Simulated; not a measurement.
Entries from a set of simulations; values are calculated unless marked as measured.

**Cs2SrCaF6 (Ca on 50 % of the Sr sites, one arrangement): spectral function in the small cell's zone**

The structure is tetragonal, space group P4/mmm (No. 123). Conventional cell: a = 6.522 Å, b = 6.522 Å, c = 4.612 Å, α = 90.00°, β = 90.00°, γ = 90.00°. Cs has 12 F at 3.26 Å nearest. Nearest to Ca lie 6 F at 2.23 to 2.31 Å. Nearest to Sr lie 6 F at 2.31 to 2.38 Å. Nearest to F lie 2 Ca at 2.31 Å and 4 Cs at 3.26 Å. F has 2 Sr at 2.31 Å and 4 Cs at 3.26 Å nearest. Nearest to F lie 1 Ca at 2.23 Å and 1 Sr at 2.38 Å and 4 Cs at 3.26 Å. It derives from CsSrF3. Farther neighbours and most contacts between anions are not listed.

- method: DFT, PBE, plane-wave PAW, default files, scalar-relativistic
- program: unnamed code
- settings of one run: cutoff 420 eV, 4×4×4 k-mesh, Fermi-Dirac occupations, smearing width 0.02 eV, photon energies (21.2, 60, 1486.7, 8047.8, 9251.7) eV, gaussian fwhm 0.45 eV, lorentzian fwhm at zero 0.2 eV, lorentzian slope 0.03 eV per eV, sample temperature 300 K, light unpolarised, analyser angle 54.7 deg from the beam (unpolarised) or the polarisation (linear), emission gaussian fwhm 0.2 eV, DOS method Gaussian, spectral half width 0.08 eV, supercell matrix ([1, -1, -1], [-1, 1, -1], [1, 1, 1]), primitive lattice ([4.61155, 0.0, 0.0], [0.0, 4.61155, 0.0], [0.0, 0.0, 4.61155]) Å, paw
- cost: 2 runs, 82 s in all on 4 threads of Arm Neoverse V1, shared host (the runs of this entry)
- notes: The structure was built from a prototype and need not be the compound’s stable phase. The program’s warnings: gradients without spin orbit. Spin–orbit coupling is left out, which matters for the heavy atoms here. Semilocal Kohn–Sham gaps are too small.
- least gap of the main run, on its meshes and path: 6.79 eV
- valence top among the solved points: 0.00 eV, weight 0.83 at (0.50, 0.50, 0.50) of the small cell's zone
- conduction bottom among the solved points: 6.79 eV, weight 0.99 at (0.00, 0.00, 0.00) of the small cell's zone
- weight of the stored levels near the edges (6 eV each way at most) held by levels of under half a state: 13 %, in 12.1 levels a point
- strongest listed peak within 13 eV of the zero, at 1486.7 eV: 4.6 eV binding, mostly Cs 5p
- strongest listed peak within 13 eV of the zero, at 21.2 eV: 0.5 eV binding, mostly F 2p

In Cs2SrCaF6 (Ca on 50 % of the Sr sites, one arrangement), 62 % of the unfolded weight of the stored levels near the edges (6 eV each way at most) lies in levels of weight 0.8 or more, which follow one band of the small cell, and 13 % in levels under 0.5; close or degenerate levels can share a band's weight without a visible splitting, and the cell has a gap of 6.79 eV. At 21.2 eV the valence spectrum has its highest listed peaks within 10.4 eV at 0.5 eV (F 2p) and 4.6 eV (Cs 5p).

[Hosts, paths, dates, database ids (printed as entryN), source tags and the programs' standing remarks are cut or masked in the printed files.]

[Maps of the electrostatic potential energy from the program leave out the sawtooth potential of an applied field or a dipole correction, so their vacuum need not be flat; work functions include it.]
